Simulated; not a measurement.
# Transmission past a defect: armchair GaN nanoribbon (N = 3, H edges), Au in place of one Ga, part 2 of 2

Aim: how much does this defect scatter, and at which energies?

DFT PBE, plane waves, PAW; relaxation of a wire's period (the session's first sound run).

So far. Step 3 (Bands of the perfect wire): At the computed energy nearest the Fermi level there are 0 channels a spin; the gap is 3.63 eV. Step 4 (Relaxation of the scattering region): The largest force component on a free atom ends at 0.057 eV/Å, under the limit of 0.06. Au ends nearest to N at 1.97 Å, N at 2.01 Å and N at 2.01 Å.

## (5) Transmission between the leads

This step: DFT PBE, plane waves, PAW; transmission of a junction in a wire.

The cell is now read as a scatterer between two semi-infinite leads, named by two sites one period apart. The scattering states in its self-consistent potential are matched to the leads' states at each energy. One point across is taken, as for a wire in vacuum.

Contents of input.yaml:

```yaml
crystal:
  lattice:
    - [12.854, 0.0, 0.0]
    - [0.0, 7.0, 0.0]
    - [0.0, 0.0, 39.1623001656]
  atoms:
    - { symbol: Ga, position: [0.3738128368, 0.5, 0.000160311] }
    - { symbol: Ga, position: [0.6262129708, 0.5, 0.000160311] }
    - { symbol: "N", position: [0.3804410428, 0.5, 0.046929019] }
    - { symbol: "N", position: [0.6195847648, 0.5, 0.046929019] }
    - { symbol: H, position: [0.3115050403, 0.5, 0.059731773] }
    - { symbol: H, position: [0.6885207673, 0.5, 0.059731773] }
    - { symbol: Ga, position: [0.5000129038, 0.5, 0.07281879] }
    - { symbol: "N", position: [0.5000129038, 0.5, 0.120095604] }
    - { symbol: H, position: [0.2683422063, 0.5, 0.123491327] }
    - { symbol: H, position: [0.7316836013, 0.5, 0.123491327] }
    - { symbol: Ga, position: [0.3738128368, 0.5, 0.143017454] }
    - { symbol: Ga, position: [0.6262129708, 0.5, 0.143017454] }
    - { symbol: "N", position: [0.3804410428, 0.5, 0.189786161] }
    - { symbol: "N", position: [0.6195847648, 0.5, 0.189786161] }
    - { symbol: H, position: [0.3115050403, 0.5, 0.202588916] }
    - { symbol: H, position: [0.6885207673, 0.5, 0.202588916] }
    - { symbol: Ga, position: [0.5000129038, 0.5, 0.215675933] }
    - { symbol: "N", position: [0.5000129038, 0.5, 0.262952747] }
    - { symbol: H, position: [0.2683422063, 0.5, 0.26634847] }
    - { symbol: H, position: [0.7316836013, 0.5, 0.26634847] }
    - { symbol: Ga, position: [0.3732469023, 0.5, 0.2849958583] }
    - { symbol: Ga, position: [0.6267789053, 0.5, 0.2849958583] }
    - { symbol: "N", position: [0.3784745637, 0.5, 0.3314180262] }
    - { symbol: "N", position: [0.6215512439, 0.5, 0.3314180262] }
    - { symbol: H, position: [0.3104757455, 0.5, 0.3447190377] }
    - { symbol: H, position: [0.6895500621, 0.5, 0.3447190377] }
    - { symbol: Ga, position: [0.5000129038, 0.5, 0.3556114375] }
    - { symbol: "N", position: [0.5000129038, 0.5, 0.4021597318] }
    - { symbol: H, position: [0.2673073821, 0.5, 0.408425543] }
    - { symbol: H, position: [0.7327184255, 0.5, 0.408425543] }
    - { symbol: Ga, position: [0.376496922, 0.5, 0.4254139989] }
    - { symbol: Ga, position: [0.6235288856, 0.5, 0.4254139989] }
    - { symbol: "N", position: [0.3877694925, 0.5, 0.4713439265] }
    - { symbol: "N", position: [0.6122563151, 0.5, 0.4713439265] }
    - { symbol: H, position: [0.3233396438, 0.5, 0.4866668725] }
    - { symbol: H, position: [0.6766861638, 0.5, 0.4866668725] }
    - { symbol: Au, position: [0.5000129038, 0.5, 0.5069824876] }
    - { symbol: "N", position: [0.5000129038, 0.5, 0.557327584] }
    - { symbol: H, position: [0.2683793764, 0.5, 0.5546218902] }
    - { symbol: H, position: [0.7316464312, 0.5, 0.5546218902] }
    - { symbol: Ga, position: [0.368764812, 0.5, 0.5766101325] }
    - { symbol: Ga, position: [0.6312609956, 0.5, 0.5766101325] }
    - { symbol: "N", position: [0.3757914445, 0.5, 0.6230629667] }
    - { symbol: "N", position: [0.6242343631, 0.5, 0.6230629667] }
    - { symbol: H, position: [0.3093492732, 0.5, 0.6372233528] }
    - { symbol: H, position: [0.6906765344, 0.5, 0.6372233528] }
    - { symbol: Ga, position: [0.5000129038, 0.5, 0.645970328] }
    - { symbol: "N", position: [0.5000129038, 0.5, 0.6927309291] }
    - { symbol: H, position: [0.2680312456, 0.5, 0.6951259971] }
    - { symbol: H, position: [0.731994562, 0.5, 0.6951259971] }
    - { symbol: Ga, position: [0.3738128368, 0.5, 0.714446026] }
    - { symbol: Ga, position: [0.6262129708, 0.5, 0.714446026] }
    - { symbol: "N", position: [0.3804410428, 0.5, 0.761214733] }
    - { symbol: "N", position: [0.6195847648, 0.5, 0.761214733] }
    - { symbol: H, position: [0.3115050403, 0.5, 0.774017487] }
    - { symbol: H, position: [0.6885207673, 0.5, 0.774017487] }
    - { symbol: Ga, position: [0.5000129038, 0.5, 0.787104504] }
    - { symbol: "N", position: [0.5000129038, 0.5, 0.834381318] }
    - { symbol: H, position: [0.2683422063, 0.5, 0.837777041] }
    - { symbol: H, position: [0.7316836013, 0.5, 0.837777041] }
    - { symbol: Ga, position: [0.3738128368, 0.5, 0.857303169] }
    - { symbol: Ga, position: [0.6262129708, 0.5, 0.857303169] }
    - { symbol: "N", position: [0.3804410428, 0.5, 0.904071876] }
    - { symbol: "N", position: [0.6195847648, 0.5, 0.904071876] }
    - { symbol: H, position: [0.3115050403, 0.5, 0.91687463] }
    - { symbol: H, position: [0.6885207673, 0.5, 0.91687463] }
    - { symbol: Ga, position: [0.5000129038, 0.5, 0.929961647] }
    - { symbol: "N", position: [0.5000129038, 0.5, 0.977238461] }
    - { symbol: H, position: [0.2683422063, 0.5, 0.980634184] }
    - { symbol: H, position: [0.7316836013, 0.5, 0.980634184] }
kpoints:
  mp_grid: { grid: [1, 1, 3] }
scf:
  occupations: { method: fermi_dirac, width: 0.05 }
hamiltonian:
  xc: pbe
output:
  transmission:
    e_range: [-1.26, 1.26]
    de: 0.035
    kmesh: [1, 1]
    reduced_basis: true
    leads: [[60, 0]]
  dos: { projected: true, e_range: [-4, 3] }
  write_potential: true
  write_density: true
  volumetric_format: npy
  elf: true
basis:
  ecutwfc: "350 eV"
```

The run is started by

```console
$ dft run input.yaml --threads 4 --pin off --max-ram 16384MiB --backend cpu --events-out ev --progress --plain --runs-dir out
```

It took 11 min on 4 threads of Arm Neoverse N1, shared host; peak memory 5.8 GiB.

This step gave:

- energy at zero smearing: -97314.3878 eV
- transmission at the energy nearest the Fermi level, one spin: 0
- step of the lead's Hamiltonian: 90.5 meV
- slowest decay in the lead at the energy nearest the Fermi level: 0.359 Å⁻¹
- conductance of the junction: 1.64e-16 G₀

The transmission, one spin by energy, zero at the Fermi level:

energy (eV), transmission, one spin and a bar:
```
    -1.26      0.974 ##############################
    -1.19      0.946 #############################
    -1.12      0.867 ###########################
    -1.05      0.534 ################
    -0.98      0.136 ####
    -0.91      0.027 #
    -0.84      0.006 
    -0.77      0.000 
    -0.70      0.000 
    -0.63      0.000 
    -0.59      0.000 
    -0.53      0.000 
    -0.46      0.000 
    -0.39      0.000 
    -0.32      0.000 
    -0.24      0.000 
    -0.17      0.000 
    -0.10      0.000 
    -0.04      0.000 
     0.00      0.000 
     0.04      0.000 
     0.10      0.000 
     0.17      0.000 
     0.24      0.000 
     0.32      0.000 
     0.39      0.000 
     0.46      0.000 
     0.53      0.000 
     0.59      0.000 
     0.63      0.000 
     0.70      0.000 
     0.77      0.000 
     0.84      0.000 
     0.91      0.000 
     0.98      0.000 
     1.05      0.000 
     1.12      0.000 
     1.19      0.000 
     1.26      0.000
```

The open channels of the lead, one spin by energy, zero at the Fermi level:

| energy (eV) | open channels of the lead, one spin |
| --- | --- |
| -1.26 | 1 |
| -1.19 | 1 |
| -1.08 | 1 |
| -1.01 | 1 |
| -0.91 | 1 |
| -0.84 | 1 |
| -0.73 | 0 |
| -0.67 | 0 |
| -0.56 | 0 |
| -0.49 | 0 |
| -0.39 | 0 |
| -0.32 | 0 |
| -0.21 | 0 |
| -0.14 | 0 |
| -0.04 | 0 |
| 0.00 | 0 |
| 0.04 | 0 |
| 0.14 | 0 |
| 0.21 | 0 |
| 0.32 | 0 |
| 0.39 | 0 |
| 0.49 | 0 |
| 0.56 | 0 |
| 0.67 | 0 |
| 0.73 | 0 |
| 0.84 | 0 |
| 0.91 | 0 |
| 1.01 | 0 |
| 1.08 | 0 |
| 1.19 | 0 |
| 1.26 | 0 |

Projected DOS an atom over height of the atomic layer and energy from the Fermi level.  broadened by a Gaussian of 0.15 eV, since few k-points sample the long cell.

Values in states/eV, 12 rows by 16 columns, each cell a mean:
```
0.00 0.00 0.00 0.00 0.00 0.00 0.00 0.00 0.00 0.00 0.00 0.00 0.00 0.00 0.00 0.00
0.00 0.00 0.00 0.00 0.00 0.00 0.00 0.00 0.01 0.00 0.00 0.00 0.00 0.00 0.00 0.00
0.00 0.00 0.00 0.00 0.00 0.00 0.03 0.38 0.51 0.05 0.01 0.00 0.00 0.00 0.00 0.00
0.00 0.00 0.00 0.00 0.00 0.01 0.04 0.34 0.54 0.19 0.04 0.01 0.00 0.00 0.00 0.00
0.05 0.01 0.02 0.02 0.01 0.01 0.06 0.65 0.32 0.08 0.05 0.13 0.04 0.07 0.09 0.04
0.94 0.06 0.31 0.51 0.16 0.41 0.18 0.56 0.76 0.76 0.44 0.95 0.31 0.24 0.94 0.19
0.51 0.09 0.31 0.56 0.20 0.97 0.12 0.20 0.12 0.37 0.25 0.24 0.12 0.20 0.35 0.19
0.56 0.21 0.52 0.29 0.42 0.40 0.24 0.21 0.15 0.40 0.50 0.76 0.32 0.74 0.46 0.60
0.71 0.33 0.77 0.46 0.72 0.71 0.62 0.36 0.70 0.71 0.57 0.66 0.30 0.62 0.48 0.69
0.47 0.19 0.43 0.34 0.50 0.48 0.46 0.25 1.22 0.33 0.26 0.40 0.15 0.30 0.27 0.31
0.22 0.07 0.15 0.12 0.14 0.25 0.09 0.09 0.13 0.25 0.14 0.18 0.08 0.15 0.18 0.14
0.35 0.18 0.31 0.27 0.32 0.34 0.19 0.17 0.24 0.26 0.21 0.34 0.21 0.34 0.25 0.33
```
Columns: height of the atomic layer (Å) from 0.00628 to 38.4 (not evenly spaced); rows upwards: energy from the Fermi level (eV) from -3.98 to 1.47.

Valence density in the ca plane at fractional y = 0.500, with atoms of Ga and N and H and Au within 0.2 Å of it. It is the smooth field of the valence electrons, not physical close to the nuclei.

Ten steps, logarithmic in the rise over the least value, from '0' (0 e/Å³) to '9' (27 e/Å³), each cell a mean:
```
00000000000000000000000000000000000000000000
00000000000000000000000000000000000000000000
00000000000000000000000000000000000000000000
00000000000000000000000000000000000000000000
00000000000000000000000000000000000000000000
00000000000122100000000000012210000000000012
10001210000133210000110000023321000112100013
32123431000123432112332000012345312344200012
84345531000126984345542000002599534554200002
63345531000125873345532110011377423554210012
11122334212333221123335553223332111233432233
10001489633554210001247875345542000137973345
10011378523454210011246774235532100126863345
31233332111233432234433432112333212333221122
84355531000126984355531100001489534554210012
73345531000125873234442000012488523454200012
21112331000123221111231000012333111233200012
00000100000133210000000000023311000001000013
00000000000011000000000000001100000000000001
00000000000000000000000000000000000000000000
00000000000000000000000000000000000000000000
00000000000000000000000000000000000000000000
00000000000000000000000000000000000000000000
00000000000000000000000000000000000000000000
```
Columns run along c (16.0 Å, from fractional 0.29 to 0.70 of the cell), rows up along a (12.9 Å). Atoms in or near the plane, at fractional coordinates: N at (0.33, 0.38), N at (0.33, 0.62), H at (0.34, 0.31), H at (0.34, 0.69), Ga at (0.36, 0.50), N at (0.40, 0.50), H at (0.41, 0.27), H at (0.41, 0.73), Ga at (0.43, 0.38), Ga at (0.43, 0.62), N at (0.47, 0.39), N at (0.47, 0.61), H at (0.49, 0.32), H at (0.49, 0.68) and more.

ELF in the ca plane at fractional y = 0.500, with atoms of Ga and N and H and Au within 0.2 Å of it. It is the smooth field of the valence electrons, not physical close to the nuclei.

Values in units of 1e-1, 13 rows by 16 columns, each cell a mean:
```
 0.0  0.0  0.1  0.0  0.0  0.0  0.0  0.1  0.1  0.0  0.0  0.0  0.0  0.1  0.0  0.0
 0.0  2.6  6.7  3.0  0.0  0.0  0.4  5.4  6.3  0.9  0.0  0.0  1.8  6.9  3.5  0.0
 0.5  5.9 10.0  6.8  0.1  0.4  1.0  9.5  9.8  3.2  0.3  0.7  4.3 10.0  7.3  0.2
 5.8  5.4  9.6  5.3  1.7  7.5  1.8  9.0  8.7  3.1  3.9  7.8  4.0  9.7  5.8  1.9
 5.4  1.7  2.8  1.7  5.5  7.6  1.6  3.0  2.1  2.1  5.9  7.0  1.4  3.4  1.2  5.7
 3.2  3.6  4.8  2.0  5.7  4.8  3.6  3.6  4.5  2.3  5.6  4.3  2.7  5.2  2.3  4.8
 0.7  5.7  5.8  2.7  1.6  3.9  6.0  5.3  5.8  2.8  1.7  0.9  4.3  5.6  4.6  1.0
 3.8  2.6  3.6  1.8  6.0  4.9  2.8  2.8  3.3  2.2  6.0  5.0  2.0  4.0  1.7  5.5
 6.0  2.4  4.2  2.0  5.2  8.7  1.9  4.3  3.2  2.3  6.2  7.8  1.9  4.8  1.7  5.2
 4.7  5.7  9.9  6.1  1.1  5.9  1.4  9.3  9.4  3.2  2.8  6.4  4.2  9.9  6.7  1.2
 0.2  5.7  9.9  6.3  0.1  0.1  1.0  9.3  9.7  2.7  0.1  0.2  4.1  9.9  6.8  0.1
 0.0  1.6  4.8  2.0  0.0  0.0  0.2  3.7  4.5  0.6  0.0  0.0  1.2  5.0  2.4  0.0
 0.0  0.0  0.0  0.0  0.0  0.0  0.0  0.0  0.0  0.0  0.0  0.0  0.0  0.0  0.0  0.0
```
Columns run along c (16.0 Å, from fractional 0.35 to 0.76 of the cell), rows up along a (12.9 Å). Atoms in or near the plane, at fractional coordinates: Ga at (0.36, 0.50), N at (0.40, 0.50), H at (0.41, 0.27), H at (0.41, 0.73), Ga at (0.43, 0.38), Ga at (0.43, 0.62), N at (0.47, 0.39), N at (0.47, 0.61), H at (0.49, 0.32), H at (0.49, 0.68), Au at (0.51, 0.50), N at (0.56, 0.50), H at (0.55, 0.27), H at (0.55, 0.73) and more.

Electrostatic potential energy in the ca plane at fractional y = 0.500, with atoms of Ga and N and H and Au within 0.2 Å of it. With pseudopotentials it is smooth inside the atoms' cores, unlike the true potential.

Ten even steps from '0' (-46 eV) to '9' (2 eV), each cell a mean:
```
99999999999999999999999999999999999999999999
99999999999999999999999999999999999999999999
99999999999999999999999999999999999999999999
99999999999999999999999999999999999999999999
99999999999999999999999999999999999999999999
99999999999679999999999999779999999999999769
89998579998248899997689998338899998689999427
57864159999865568872279999865568874169999865
46400289998644446300599999744446400389999754
47611488999744457401588999754447510488999854
89987555787566789976555787566678987655688656
99985444561007999985444571016999986444463005
99986444573127899986444573127899986444574116
68865667898765578755667899765568855666899865
46400389998644446200589999744446300389999754
46621389999744457521589999754447621389999854
78986159999766679983279999766678985169999766
99999889998248999999899998338999999899999417
99999999999899999999999999889999999999999989
99999999999999999999999999999999999999999999
99999999999999999999999999999999999999999999
99999999999999999999999999999999999999999999
99999999999999999999999999999999999999999999
99999999999999999999999999999999999999999999
```
Columns run along c (16.0 Å, from fractional 0.59 to 1.00 of the cell; values clipped at the 3rd and 97th percentile), rows up along a (12.9 Å). Atoms in or near the plane, at fractional coordinates: N at (0.62, 0.38), N at (0.62, 0.62), H at (0.64, 0.31), H at (0.64, 0.69), Ga at (0.65, 0.50), N at (0.69, 0.50), H at (0.70, 0.27), H at (0.70, 0.73), Ga at (0.71, 0.37), Ga at (0.71, 0.63), N at (0.76, 0.38), N at (0.76, 0.62), H at (0.77, 0.31), H at (0.77, 0.69) and more.

The conductance is 1.6e-16 G₀, with 0 channels a spin open in the lead. The lead's Hamiltonian steps by 90.5 meV, which the program calls too much for a lead. The largest term of the program's error estimate is 654 %.

## (6) A varied input: basis.ecutwfc = "550 eV" and basis.ecutrho_ratio = 9

This step: DFT PBE, plane waves, PAW; channels and complex bands of a perfect wire; changed: basis.ecutwfc = "550 eV", basis.ecutrho_ratio = 9.

System of this step: armchair GaN nanoribbon (N = 3, H edges). The cell holds 10 atoms: 3 Ga, 3 N and 4 H. Cell: a = 12.854 Å, b = 7.000 Å, c = 5.595 Å, α = 90.0°, β = 90.0°, γ = 90.0°. Vacuum lies along a and b. The structure's axis is c.

The atoms of the run on the perfect lead are kept and the input is varied, to see whether the result depends on it.

Contents of input.yaml:

```yaml
crystal:
  lattice:
    - [12.854, 0.0, 0.0]
    - [0.0, 7.0, 0.0]
    - [0.0, 0.0, 5.5946143094]
  atoms:
    - { symbol: Ga, position: [0.373812837, 0.5, 0.00112218] }
    - { symbol: Ga, position: [0.626212971, 0.5, 0.00112218] }
    - { symbol: "N", position: [0.380441043, 0.5, 0.32850313] }
    - { symbol: "N", position: [0.619584765, 0.5, 0.32850313] }
    - { symbol: H, position: [0.31150504, 0.5, 0.418122411] }
    - { symbol: H, position: [0.688520767, 0.5, 0.418122411] }
    - { symbol: Ga, position: [0.500012904, 0.5, 0.509731528] }
    - { symbol: "N", position: [0.500012904, 0.5, 0.840669229] }
    - { symbol: H, position: [0.268342206, 0.5, 0.864439287] }
    - { symbol: H, position: [0.731683601, 0.5, 0.864439287] }
kpoints:
  mp_grid: { grid: [1, 1, 15] }
scf:
  occupations: { method: fermi_dirac, width: 0.05 }
hamiltonian:
  xc: pbe
output:
  transmission:
    e_range: [-1.26, 1.26]
    de: 0.035
    kmesh: [1, 1]
    reduced_basis: true
    leads: [[0, 0]]
basis:
  ecutwfc: "550 eV"
  ecutrho_ratio: 9
```

The job ended after 4.1 min (4 threads; peak memory 1.5 GiB; 14 min of CPU time).

Numbers from this step:

| Item | Value |
| --- | --- |
| slowest decay in the lead at the energy nearest the Fermi level | 0.4037 Å⁻¹ |
| band gap | 3.636 eV |

The open channels of the lead, one spin stays at 0 for energy from -1.26 to 1.26 eV.

It took 4.1 min against 2.6 min for the run it varies.

The slowest decay in the lead at the energy nearest the Fermi level and band gap stay within 0.2 % plus 0.001 of the run it varies.

Against step 3 (now cutoff 550 eV and other density grid), the free energy moves by -25.3 meV an atom. Total energies are not yet settled between these settings.

## (7) What came out

```yaml
conductance_au_in_place_of_one_ga: 1.6e-16 G₀ (one error term of 654 %, so a rough value at best)
```

Summed over the computed window, 43 % of the lead's open channels pass the defect. The undoped leads have a gap, so the conductance at their level is exponentially small; the transmission in the bands is what a gate or doping would reach. Transport is coherent and elastic here: the atoms are frozen, so scattering by vibrations plays no part. Spin-orbit coupling is left out, which matters for the bands of heavy atoms. In 1 run the program finds the step of the lead's Hamiltonian too large, so longer leads may change the transmission. One term of the program's error estimate for a conductance, of a junction or of the perfect wire, reaches 654 % in this session. A cutoff under the files' recommended one was taken to save time; its effect on T(E) was not tested here.

[Logs are printed without paths, hosts, clocks, repeated set-up lines and the standing remarks that a program may print on its own settings, such as how far it seeks lower states.]

[Hosts, paths, dates, database ids (printed as entryN), source tags and the programs' standing remarks are cut or masked in the printed files.]
